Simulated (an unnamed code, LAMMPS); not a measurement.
# How settings change the result for liquid mixture of sulfolane and H2O at 260 K (192 atoms), part 2 of 3

Aim: see how far forces, energy, pressure and gap of liquid mixture of sulfolane and H2O at 260 K (192 atoms) move when the settings change, and what each change costs. A setting counts as converged where the r.m.s. difference of forces stays under 1 % of the r.m.s. force.

unnamed code; Kohn-Sham DFT, PBE+D3(BJ), PAW (set soft_2), plane waves.

The cell: 28 O, 12 S, 48 C and 104 H. The network of contacts between molecules at the start is that of the classical potential that made the cell. The density was typed from a rule of thumb and may lie off the real one at this temperature. The Brillouin zone is sampled at Γ only, in a cell whose shortest periodic width is 13 Å.

So far. Step 4 (Own harder PAW set (930 eV)): Forces differ from the reference by 5.1 meV/Å r.m.s., 0.60 % of their size. It took 57 s and 13 cycles; the reference's time can't be set against it, since the two runs asked for unlike analyses.

### 5. Functional PBE0+D3(BJ)

PBE0 mixes in a quarter of exact exchange at all ranges. Besides, the parameters of the dispersion term change with the functional.

This step: Kohn-Sham DFT, PBE0+D3(BJ), PAW (set soft_2), plane waves (unnamed code).

File input.yaml:

```yaml
crystal:
  lattice:
    - [12.50726, 0.0, 0.0]
    - [0.0, 12.50726, 0.0]
    - [0.0, 0.0, 12.50726]
  atoms:
    [... the 192 atom lines of step 3 ...]
kpoints:
  mp_grid: { grid: [1, 1, 1] }
hamiltonian:
  xc: pbe0
  dispersion: d3bj
scf:
  occupations: { method: fermi_dirac, width: 0.025 }
output:
  forces: true
  stress: true
  populations: intrinsic
  dos:
    method: { smearing: { sigma: 0.1 } }
    de: 0.1
    projected: { site_lists: { C: [C], H: [H], O: [O], S: [S] } }
  eigenvalues: true
```

The run is started by

```bash
> dft run input.yaml --threads 8 --pin off --max-ram 15872MiB --backend cpu --events-out ev --progress --plain --runs-dir out
```

Numbers of over 12 decimals in the logs are rounded to 6 here.

Log:

```text
Warning: output.stress: scf.convergence.dr2_threshold = 1e-7 eV (the SCF's general default) is looser than the 1.6e-9 eV advised for a printed stress (1e-10 eV for each atom of the cell: 192, of which 16 are counted). What an SCF threshold leaves in a stress goes as its square root, and in the free energy as the threshold itself, and one threshold admits the most on a small cell: [...]
Warning: output.stress: scf.exx.energy_threshold = 1e-6 eV is looser than the 1.6e-7 eV advised for a stress under a hybrid functional (1e-8 eV for each atom of the cell: 192, of which 16 are counted). Every SCF of the exchange loop can meet its threshold on dr2 while the loop round them stops early: [...]
[...]
Crystal: 192 atoms, lattice volume = 1956.530 Å³
Basis set: ecut = 420 eV, 38161 PW (Γ), exchange–correlation on 180×180×180 points (8 copies of the dense FFT grid, shifted against one another)
Bands: 460, of which v1, the nominal top of the filled ones, is band 268 counted from 1 (267 counted from 0)
Symmetry: 1 space group operations
[...]
k-points: 1
[...]
SCF iter   1: F=—  HF=-40414.488630 eV  |F-HF|=—  |Δ(HF+E_count)|=         —  Δρ=7.09e-3  dr2=1.22e0  ethr=1.77e-3  ⟨swp⟩=11.0  Hψ=2490  notcnv=0
[...]
SCF iter   4: F=—  HF=-40414.152795 eV  |F-HF|=—  |Δ(HF+E_count)|=   2.11e-2  Δρ=7.10e-4  dr2=8.38e-3  ethr=6.43e-6  ⟨swp⟩=6.0  Hψ=992  notcnv=0  defer=7
SCF iter   5: F=-40414.152511 eV  HF=-40414.152845 eV  |F-HF|=3.34e-4  |Δ(HF+E_count)|=   5.03e-5  Δρ=2.58e-4  dr2=9.32e-4  ethr=1.56e-6  ⟨swp⟩=5.0  Hψ=863  notcnv=0  defer=5
SCF 1 stopped early in 5 iterations: F = -40414.152511 eV  dr2 = 9.32e-4
[...]
Frozen-core exchange: fock
SCF iter   1: F=—  HF=-40428.017397 eV  |F-HF|=—  |Δ(HF+E_count)|=         —  Δρ=6.26e-3  dr2=6.91e-1  ethr=1.74e-6  ⟨swp⟩=19.0  Hψ=2788  notcnv=0
[...]
SCF iter   6: F=—  HF=-40428.008838 eV  |F-HF|=—  |Δ(HF+E_count)|=   6.42e-4  Δρ=8.68e-5  dr2=1.45e-4  ethr=3.89e-7  ⟨swp⟩=4.0  Hψ=856  notcnv=0
SCF iter   7: F=-40428.008797 eV  HF=-40428.008802 eV  |F-HF|=5.53e-6  |Δ(HF+E_count)|=   3.63e-5  Δρ=2.63e-5  dr2=2.70e-5  ethr=2.33e-8  ⟨swp⟩=4.0  Hψ=970  notcnv=0
SCF 2 stopped early in 7 iterations: F = -40428.008797 eV  dr2 = 2.70e-5
  Residual-converged pass: ⟨swp⟩=4.0  Hψ=1085  notcnv=0  max |occ|·‖R‖ = 5.1e-6 eV (tolerance 6.7e-6 eV)  dr2=2.73e-5  dr2_onsite=4.34e-7  max |Δocc| = 0.0e0
[...]
hybrid outer 1: dexx = +2.337e-1 eV, tail = 1.93e-4 eV
Frozen-core exchange: fock
SCF iter   1: F=—  HF=-40428.007397 eV  |F-HF|=—  |Δ(HF+E_count)|=         —  Δρ=5.76e-5  dr2=5.53e-5  ethr=1.80e-7  ⟨swp⟩=15.0  Hψ=1473  notcnv=0
[...]
SCF iter   5: F=—  HF=-40428.007386 eV  |F-HF|=—  |Δ(HF+E_count)|=   2.12e-7  Δρ=2.09e-6  dr2=6.38e-8  ethr=7.06e-12  ⟨swp⟩=10.0  Hψ=1385  notcnv=0  defer=10
SCF iter   6: F=-40428.007386 eV  HF=-40428.007386 eV  |F-HF|=6.48e-9  |Δ(HF+E_count)|=   1.51e-8  Δρ=5.97e-7  dr2=7.88e-9  ethr=7.06e-12  ⟨swp⟩=7.0  Hψ=938  notcnv=0  defer=6
SCF 3 converged in 6 iterations: F = -40428.007386 eV  dr2 = 7.88e-9
[...]
hybrid outer 2: dexx = +4.840e-6 eV, tail = 4.08e-8 eV, Δε = 1.23e-3 eV (about 2.09e-5 eV left of the loop's levels), ΔF = 1.12e-2 eV/Å (tail 7.42e-4)
hybrid SCF converged: 2 outer / 13 inner (+5 warm-up), last move |dexx| = 4.84e-6 eV, tail = 4.08e-8 eV
Stability not checked: this state was not tested for a lower state beside it, because the functional holds exact exchange (a hybrid, or Hartree-Fock), whose exchange loop this test does not read (fock_operator; see scf.lower_state_search)
Free energy (F): -40428.007386 eV
Frozen-core exchange: fock
[...]
Internal energy: -40428.007386 eV  (E = F + TS)
E sigma→0 (E₀):  -40428.007386 eV
Fermi energy:    1.971430 eV
[...]
Σ components = -40428.007386   (vs F -40428.007386, Δ=0.00e0)
--- Forces (eV/Å), atoms counted from 1 ---
  atom   1  O     -0.80352602    -0.71445793     0.83683704
  atom   2  S      1.79178340     0.52632485     0.16500429
  atom   3  O      0.07228822     0.33647778    -0.58406514
  atom   4  C     -0.64969359     1.38985266    -0.70427083
[...]
atom 192  H     -1.19800072     0.73963101     1.32326839
  max |Σ_I F_I| component: 7.96e-5 eV/Å
--- Stress (GPa, compression-positive) ---
       -0.026095       0.087273      -0.044232
        0.087273       0.361972       0.273054
       -0.044232       0.273054       0.542606
  P = ⅓ Tr σ = 0.2928 GPa (2.928 kbar)
--- Band table (eV) ---
[...]
--- intrinsic populations: 192 sites ---
  site symbol       q [e]
     0      O      6.9481
     1      S      3.8826
     2      O      6.9570
[...]
191      H      0.6149
  spilling = -0.000000 (of n_electrons = 536.000000)
```

Elapsed: 3.5 min, on 8 threads of AMD EPYC 7R13 (Zen 3), shared host; peak memory 7.2 GiB.

The program notes that the exchange threshold is loose for the stress and the SCF threshold is loose for the stress.

Forces differ from the reference by 291 meV/Å r.m.s., 34 % of their size; the pressure by -3.0 GPa and the gap by +2.5 eV. It took 3.5 min and 18 cycles; the reference's time can't be set against it, since the two runs asked for unlike analyses.

### 6. Functional revPBE+D3(BJ)

This functional strengthens the gradient correction of exchange, which tends to weaken binding against PBE. Besides, the parameters of the dispersion term change with the functional.

This step: Kohn-Sham DFT, revPBE+D3(BJ), PAW (set soft_2), plane waves (unnamed code).

input.yaml, the sections that differ from step 5:

```yaml
hamiltonian:
  xc: revpbe
  dispersion: d3bj
output:
  forces: true
  stress: true
  populations: true
  dos:
    method: { smearing: { sigma: 0.08 } }
    de: 0.1
    projected: { site_lists: { C: [C], H: [H], O: [O], S: [S] } }
  eigenvalues: true
# crystal, kpoints, scf: as in step 5
```

Log:

```text
[...]
Crystal: 192 atoms, lattice volume = 1956.530 Å³
Basis set: ecut = 420 eV, 38161 PW (Γ), exchange–correlation on 180×180×180 points (8 copies of the dense FFT grid, shifted against one another)
Bands: 460, of which v1, the nominal top of the filled ones, is band 268 counted from 1 (267 counted from 0)
Symmetry: 1 space group operations
[...]
k-points: 1
[...]
SCF iter   1: F=—  HF=-40548.585340 eV  |F-HF|=—  |Δ(HF+E_count)|=         —  Δρ=8.33e-3  dr2=1.57e0  ethr=1.77e-3  ⟨swp⟩=6.0  Hψ=2235  notcnv=0  defer=65
[...]
SCF iter  10: F=—  HF=-40548.253707 eV  |F-HF|=—  |Δ(HF+E_count)|=   3.76e-7  Δρ=2.55e-6  dr2=1.17e-7  ethr=2.23e-10  ⟨swp⟩=2.0  Hψ=542  notcnv=0  defer=186
SCF iter  11: F=-40548.253707 eV  HF=-40548.253707 eV  |F-HF|=2.78e-8  |Δ(HF+E_count)|=   3.07e-8  Δρ=1.52e-6  dr2=4.09e-8  ethr=1.87e-11  ⟨swp⟩=15.0  Hψ=3006  notcnv=0
SCF 1 converged in 11 iterations: F = -40548.253707 eV  dr2 = 4.09e-8
[...]
SCF converged after 11 iterations
Free energy (F): -40548.253707 eV
[...]
Internal energy: -40548.253707 eV  (E = F + TS)
E sigma→0 (E₀):  -40548.253707 eV
Fermi energy:    2.683420 eV
[...]
Σ components = -40548.253707   (vs F -40548.253707, Δ=0.00e0)
--- Forces (eV/Å), atoms counted from 1 ---
  atom   1  O      0.02257366     0.03096415     0.10176377
  atom   2  S      1.36250315     0.68312179     0.17980366
  atom   3  O      0.40925239    -0.75196163     0.12985327
  atom   4  C     -0.79864076     1.24734343    -1.00110433
[...]
atom 192  H     -0.88581456     0.46271658     1.07581670
  max |Σ_I F_I| component: 5.99e-5 eV/Å
--- Stress (GPa, compression-positive) ---
        3.459097       0.122209       0.142148
        0.122210       3.698592       0.376223
        0.142148       0.376223       3.889645
  P = ⅓ Tr σ = 3.6824 GPa (36.824 kbar)
--- Band table (eV) ---
[...]
--- Löwdin populations: 192 sites ---
  site symbol       q [e]
     0      O      6.7601
     1      S      3.8771
     2      O      6.7689
[...]
191      H      0.6120
  spilling = 0.018294 (of n_electrons = 536.000000)
```

Wall time 16 s (8 threads); peak memory 2.8 GiB; 1.9 min of CPU time.

Forces differ from the reference by 65 meV/Å r.m.s., 7.7 % of their size; the pressure by +0.35 GPa and the gap by +0.15 eV.

### 7. Support functions medium

The cell is solved in localised support functions. Besides, the program derives a nominal cutoff of 464 eV for this run, against the reference's 420.

This step: Kohn-Sham DFT, PBE+D3(BJ), PAW (set soft_2), localised support functions (medium) (unnamed code).

input.yaml, the sections that differ from step 6:

```yaml
hamiltonian:
  xc: pbe
  dispersion: d3bj
scf:
  occupations: { method: fermi_dirac, width: 0.025 }
  eigensolver: { kind: { support_functions: { accuracy: medium } } }
  max_iter: 150
output:
  forces: true
  stress: true
  populations: true
  dos:
    method: { smearing: { sigma: 0.15 } }
    de: 0.1
    projected: { site_lists: { C: [C], H: [H], O: [O], S: [S] } }
  eigenvalues: true
# crystal, kpoints: as in step 6
```

Log:

```text
Warning: scf.eigensolver.kind.support_functions: disabling space-group detection — the functions' gradient is summed over unrotated k-points, so no spatial operation reduces the k-mesh or symmetrises the density; time reversal is kept, so that k and −k are solved as one point where they differ and the mesh holds both, and exact exchange and, on two spinor components, a DFT+U term hold to it where the run has them: [...]
Warning: basis.ecutwfc = 464 eV, auto-derived: no grid that the accuracy of the support functions lays serves the files at the lower one that their records recommend; a deck with other species or settings can derive another value
settings of this run that can trade accuracy for cost: scf.eigensolver.kind.support_functions [...]
[...]
Crystal: 192 atoms, lattice volume = 1956.530 Å³
Basis set: ecut = 464 eV, 44299 PW (Γ), exchange–correlation on 180×180×180 points (8 copies of the dense FFT grid, shifted against one another)
Bands: 322, of which v1, the nominal top of the filled ones, is band 268 counted from 1 (267 counted from 0)
Symmetry: 1 space group operations
k-points: 1
[...]
SCF iter   1: F=—  HF=-40488.732210 eV  |F-HF|=—  |Δ(HF+E_count)|=         —  Δρ=1.25e-1  dr2=4.01e2  ethr=1.00e-1
[...]
SCF iter  13: F=—  HF=-40415.600340 eV  |F-HF|=—  |Δ(HF+E_count)|=   2.58e-3  Δρ=1.56e-5  dr2=9.71e-6  ethr=6.38e-9  κ⁻¹=1.1e-4(r=7)
SCF iter  14: F=-40415.604210 eV  HF=-40415.604211 eV  |F-HF|=9.86e-7  |Δ(HF+E_count)|=   3.87e-3  Δρ=1.06e-5  dr2=2.21e-6  ethr=1.81e-9
SCF 1 converged in 14 iterations: F = -40415.634568 eV  dr2 = 2.21e-6
[...]
output.dos: on the support functions the solved levels are converged up to 3.990 eV from the Fermi level, so that the curves end at 3.119 eV, below the run's highest bands: a larger scf.n_extra_bands or scf.max_iter (beside forces or a stress its default or more) can extend them
SCF converged after 14 iterations
[...]
Free energy (F): -40415.634568 eV
[...]
Internal energy: -40415.634568 eV  (E = F + TS)
E sigma→0 (E₀):  -40415.634568 eV
Fermi energy:    2.476765 eV
[...]
Σ components = -40415.634568   (vs F -40415.634568, Δ=0.00e0)
--- Forces (eV/Å), atoms counted from 1 ---
  atom   1  O     -0.04190579    -0.05693830     0.20250066
  atom   2  S      1.32617625     0.66842229     0.16372097
  atom   3  O      0.37961268    -0.62248113     0.05841683
  atom   4  C     -0.82262575     1.30862511    -0.84893031
[...]
atom 192  H     -0.84519135     0.45065414     1.03128341
  max |Σ_I F_I| component: 4.80e-3 eV/Å
--- Stress (GPa, compression-positive) ---
        3.069458       0.119589       0.163912
        0.119589       3.331187       0.367061
        0.163912       0.367061       3.490611
  P = ⅓ Tr σ = 3.2971 GPa (32.971 kbar)
--- Band table (eV) ---
[...]
--- Löwdin populations: 192 sites ---
  site symbol       q [e]
     0      O      6.7580
     1      S      3.8790
     2      O      6.7666
[...]
191      H      0.6120
  spilling = 0.017911 (of n_electrons = 536.000000)
[...]
```

Run time: 83 s. Hardware: 8 threads; peak memory 3.7 GiB.

The program notes that the band table was not solved further than the SCF left it and it switched symmetry off.

Keys that differ from the reference: support_functions.accuracy = "medium" and scf.max_iter = 150.

Forces differ from the reference by 6.2 meV/Å r.m.s., 0.73 % of their size, within a tolerance of 1 %; the energy by -4.0 meV/atom and the pressure by -0.032 GPa. It took 83 s and 14 cycles; the reference's time can't be set against it, since the two runs asked for unlike analyses.

### 8. R2SCAN+rVV10 (500 eV)

The model changes to r2SCAN+rVV10: the semilocal functional is swapped along with the treatment of dispersion, so the differences belong to both. Besides, the cutoff goes from 420 to 500 eV.

This step: Kohn-Sham DFT, r2SCAN+rVV10, PAW (set soft_2), plane waves (unnamed code).

input.yaml, the sections that differ from step 7:

```yaml
hamiltonian:
  xc: r2scan
  dispersion: rvv10
scf:
  occupations: { method: fermi_dirac, width: 0.025 }
output:
  forces: true
  stress: true
  populations: true
  dos:
    method: { smearing: { sigma: 0.1 } }
    de: 0.1
    projected: { site_lists: { C: [C], H: [H], O: [O], S: [S] } }
  eigenvalues: true
# crystal, kpoints: as in step 7
```

Log:

```text
[...]
Crystal: 192 atoms, lattice volume = 1956.530 Å³
Basis set: ecut = 500 eV, 49557 PW (Γ), exchange–correlation on 432×432×432 points (64 copies of the dense FFT grid, shifted against one another)
Bands: 460, of which v1, the nominal top of the filled ones, is band 268 counted from 1 (267 counted from 0)
Symmetry: 1 space group operations
[...]
k-points: 1
[... 5 lines on functional and potentials left out ...]
rVV10 density: all electrons in the spheres
[...]
SCF iter   1: F=—  HF=-40495.844886 eV  |F-HF|=—  |Δ(HF+E_count)|=         —  Δρ=1.04e-2  dr2=2.80e0  dr2_τ=1.53e1  ethr=1.77e-3  ⟨swp⟩=7.0  Hψ=2250  notcnv=0  defer=77
[...]
SCF iter  10: F=—  HF=-40493.534666 eV  |F-HF|=—  |Δ(HF+E_count)|=   1.57e-6  Δρ=2.47e-6  dr2=1.36e-7  dr2_τ=1.85e-8  ethr=1.29e-10  ⟨swp⟩=3.0  Hψ=549  notcnv=0  defer=186
SCF iter  11: F=-40493.534666 eV  HF=-40493.534666 eV  |F-HF|=8.28e-8  |Δ(HF+E_count)|=   3.07e-7  Δρ=1.11e-6  dr2=2.68e-8  dr2_τ=2.93e-9  ethr=1.87e-11  ⟨swp⟩=15.0  Hψ=3072  notcnv=0
SCF 1 converged in 11 iterations: F = -40493.534666 eV  dr2 = 2.68e-8
[...]
SCF converged after 11 iterations
Free energy (F): -40493.534666 eV
[...]
Internal energy: -40493.534666 eV  (E = F + TS)
E sigma→0 (E₀):  -40493.534666 eV
Fermi energy:    2.282317 eV
[...]
Σ components = -40493.534666   (vs F -40493.534666, Δ=0.00e0)
--- Forces (eV/Å), atoms counted from 1 ---
  atom   1  O     -0.50223766    -0.46238845     0.57406402
  atom   2  S      1.71145633     0.57426640     0.15633545
  atom   3  O      0.20316549    -0.05476611    -0.34742532
  atom   4  C     -0.65976890     1.31896775    -0.83579642
[...]
atom 192  H     -1.06829172     0.62984264     1.21744220
  max |Σ_I F_I| component: 1.11e-4 eV/Å
--- Stress (GPa, compression-positive) ---
        1.137537       0.084572       0.017752
        0.084571       1.474199       0.288494
        0.017752       0.288493       1.665390
  P = ⅓ Tr σ = 1.4257 GPa (14.257 kbar)
--- Band table (eV) ---
[...]
--- Löwdin populations: 192 sites ---
  site symbol       q [e]
     0      O      6.7780
     1      S      3.8426
     2      O      6.7868
[...]
191      H      0.6074
  spilling = 0.017907 (of n_electrons = 536.000000)
```

It took 1.7 min on 8 threads; peak memory 7.5 GiB.

Keys that differ from the reference: hamiltonian.dispersion = "rvv10" and hamiltonian.xc = "r2scan".

Forces differ from the reference by 189 meV/Å r.m.s., 22 % of their size; the pressure by -1.9 GPa and the gap by +0.47 eV. It took 1.7 min and 11 cycles; the reference's time can't be set against it, since the two runs asked for unlike analyses.

### 9. Support functions high

With localised support functions most steps grow linearly with size, though the diagonalisation grows faster unless the density matrix is cut; this run measures error and cost at this size. Besides, the program derives a nominal cutoff of 631 eV for this run, against the reference's 420.

This step: Kohn-Sham DFT, PBE+D3(BJ), PAW (set soft_2), localised support functions (high) (unnamed code).

input.yaml, the sections that differ from step 8:

```yaml
hamiltonian:
  xc: pbe
  dispersion: d3bj
scf:
  occupations: { method: fermi_dirac, width: 0.025 }
  eigensolver: { kind: { support_functions: { accuracy: high } } }
  max_iter: 150
output:
  forces: true
  stress: true
  populations: true
  dos:
    method: { smearing: { sigma: 0.08 } }
    de: 0.1
    projected: { site_lists: { C: [C], H: [H], O: [O], S: [S] } }
  eigenvalues: true
# crystal, kpoints: as in step 8
```

Log:

```text
[...]
Crystal: 192 atoms, lattice volume = 1956.530 Å³
Basis set: ecut = 631 eV, 70415 PW (Γ), exchange–correlation on 250×250×250 points (8 copies of the dense FFT grid, shifted against one another)
Bands: 322, of which v1, the nominal top of the filled ones, is band 268 counted from 1 (267 counted from 0)
Symmetry: 1 space group operations
k-points: 1
[...]
SCF iter   1: F=—  HF=-40490.355279 eV  |F-HF|=—  |Δ(HF+E_count)|=         —  Δρ=1.25e-1  dr2=4.02e2  ethr=1.00e-1
[...]
SCF iter  17: F=—  HF=-40415.641078 eV  |F-HF|=—  |Δ(HF+E_count)|=   6.80e-4  Δρ=1.24e-6  dr2=4.95e-8  ethr=2.69e-11  κ⁻¹=2.8e-5(r=7)
SCF iter  18: F=-40415.641475 eV  HF=-40415.641475 eV  |F-HF|=4.10e-9  |Δ(HF+E_count)|=   3.97e-4  Δρ=6.11e-7  dr2=1.35e-8  ethr=9.24e-12
SCF 1 converged in 18 iterations: F = -40415.645556 eV  dr2 = 1.35e-8
[...]
SCF converged after 18 iterations
[...]
Free energy (F): -40415.645556 eV
[...]
Internal energy: -40415.645556 eV  (E = F + TS)
E sigma→0 (E₀):  -40415.645556 eV
Fermi energy:    2.476238 eV
[...]
Σ components = -40415.645556   (vs F -40415.645556, Δ=0.00e0)
--- Forces (eV/Å), atoms counted from 1 ---
  atom   1  O     -0.04167956    -0.05667192     0.20175304
  atom   2  S      1.32608852     0.66826168     0.16387001
  atom   3  O      0.37935221    -0.62308816     0.05866455
  atom   4  C     -0.82288618     1.30881350    -0.84886385
[...]
atom 192  H     -0.84461864     0.45056081     1.03120578
  max |Σ_I F_I| component: 4.22e-4 eV/Å
--- Stress (GPa, compression-positive) ---
        3.065342       0.119276       0.164124
        0.119277       3.325835       0.367223
        0.164124       0.367223       3.486022
  P = ⅓ Tr σ = 3.2924 GPa (32.924 kbar)
--- Band table (eV) ---
[...]
--- Löwdin populations: 192 sites ---
  site symbol       q [e]
     0      O      6.7579
     1      S      3.8790
     2      O      6.7666
[...]
191      H      0.6120
  spilling = 0.017910 (of n_electrons = 536.000000)
[...]
```

Run time: 4.8 min. Hardware: 8 threads; peak memory 14 GiB.

The program notes that no search for missed states was made.

Keys that differ from the reference: support_functions.accuracy = "high" and scf.max_iter = 150.

Forces differ from the reference by 6.1 meV/Å r.m.s., 0.71 % of their size, within a tolerance of 1 %; the energy by -4.1 meV/atom and the pressure by -0.037 GPa. It took 4.8 min and 18 cycles; the reference's time can't be set against it, since the two runs asked for unlike analyses.

### 10. All settings compared

Differences are against the plane-wave reference (Kohn-Sham DFT, PBE+D3(BJ), PAW (set soft_2), plane waves), whose r.m.s. force component is 0.853 eV/Å. Energies are set beside the reference only for runs with its functional, potentials and electron count. Times are for 8 threads of AMD EPYC 7R13 (Zen 3), shared host. The reference's time includes ELF and grids, which some other runs skip.

```tsv
run	Δ force, r.m.s. (meV/Å)	share of r.m.s. force (%)	Δ energy (meV/atom)	Δ pressure (GPa)	Δ gap (eV)	cycles	time	host memory (GiB)
reference	-	-	-	-	-	11	17 s	2.8
own harder PAW set (930 eV)	5.10	0.598	-	-0.0157	0.0014	13	57 s	8.5
functional PBE0+D3(BJ)	291	34.1	-	-3.04	2.46	18	3.5 min	7.2
functional revPBE+D3(BJ)	65.3	7.65	-	0.353	0.148	11	16 s	2.8
support functions medium	6.21	0.728	-4.01	-0.0321	-9.0e-4	14	83 s	3.7
r2SCAN+rVV10 (500 eV)	189	22.2	-	-1.90	0.471	11	1.7 min	7.5
support functions high	6.08	0.713	-4.07	-0.0368	4.0e-4	18	4.8 min	14
```

[end of part 2 of 3]

[Logs are printed without paths, hosts, clocks, repeated set-up lines and the standing remarks that a program may print on its own settings, such as how far it seeks lower states.]

[Hosts, paths, dates, database ids (printed as entryN), source tags and the programs' standing remarks are cut or masked in the printed files.]
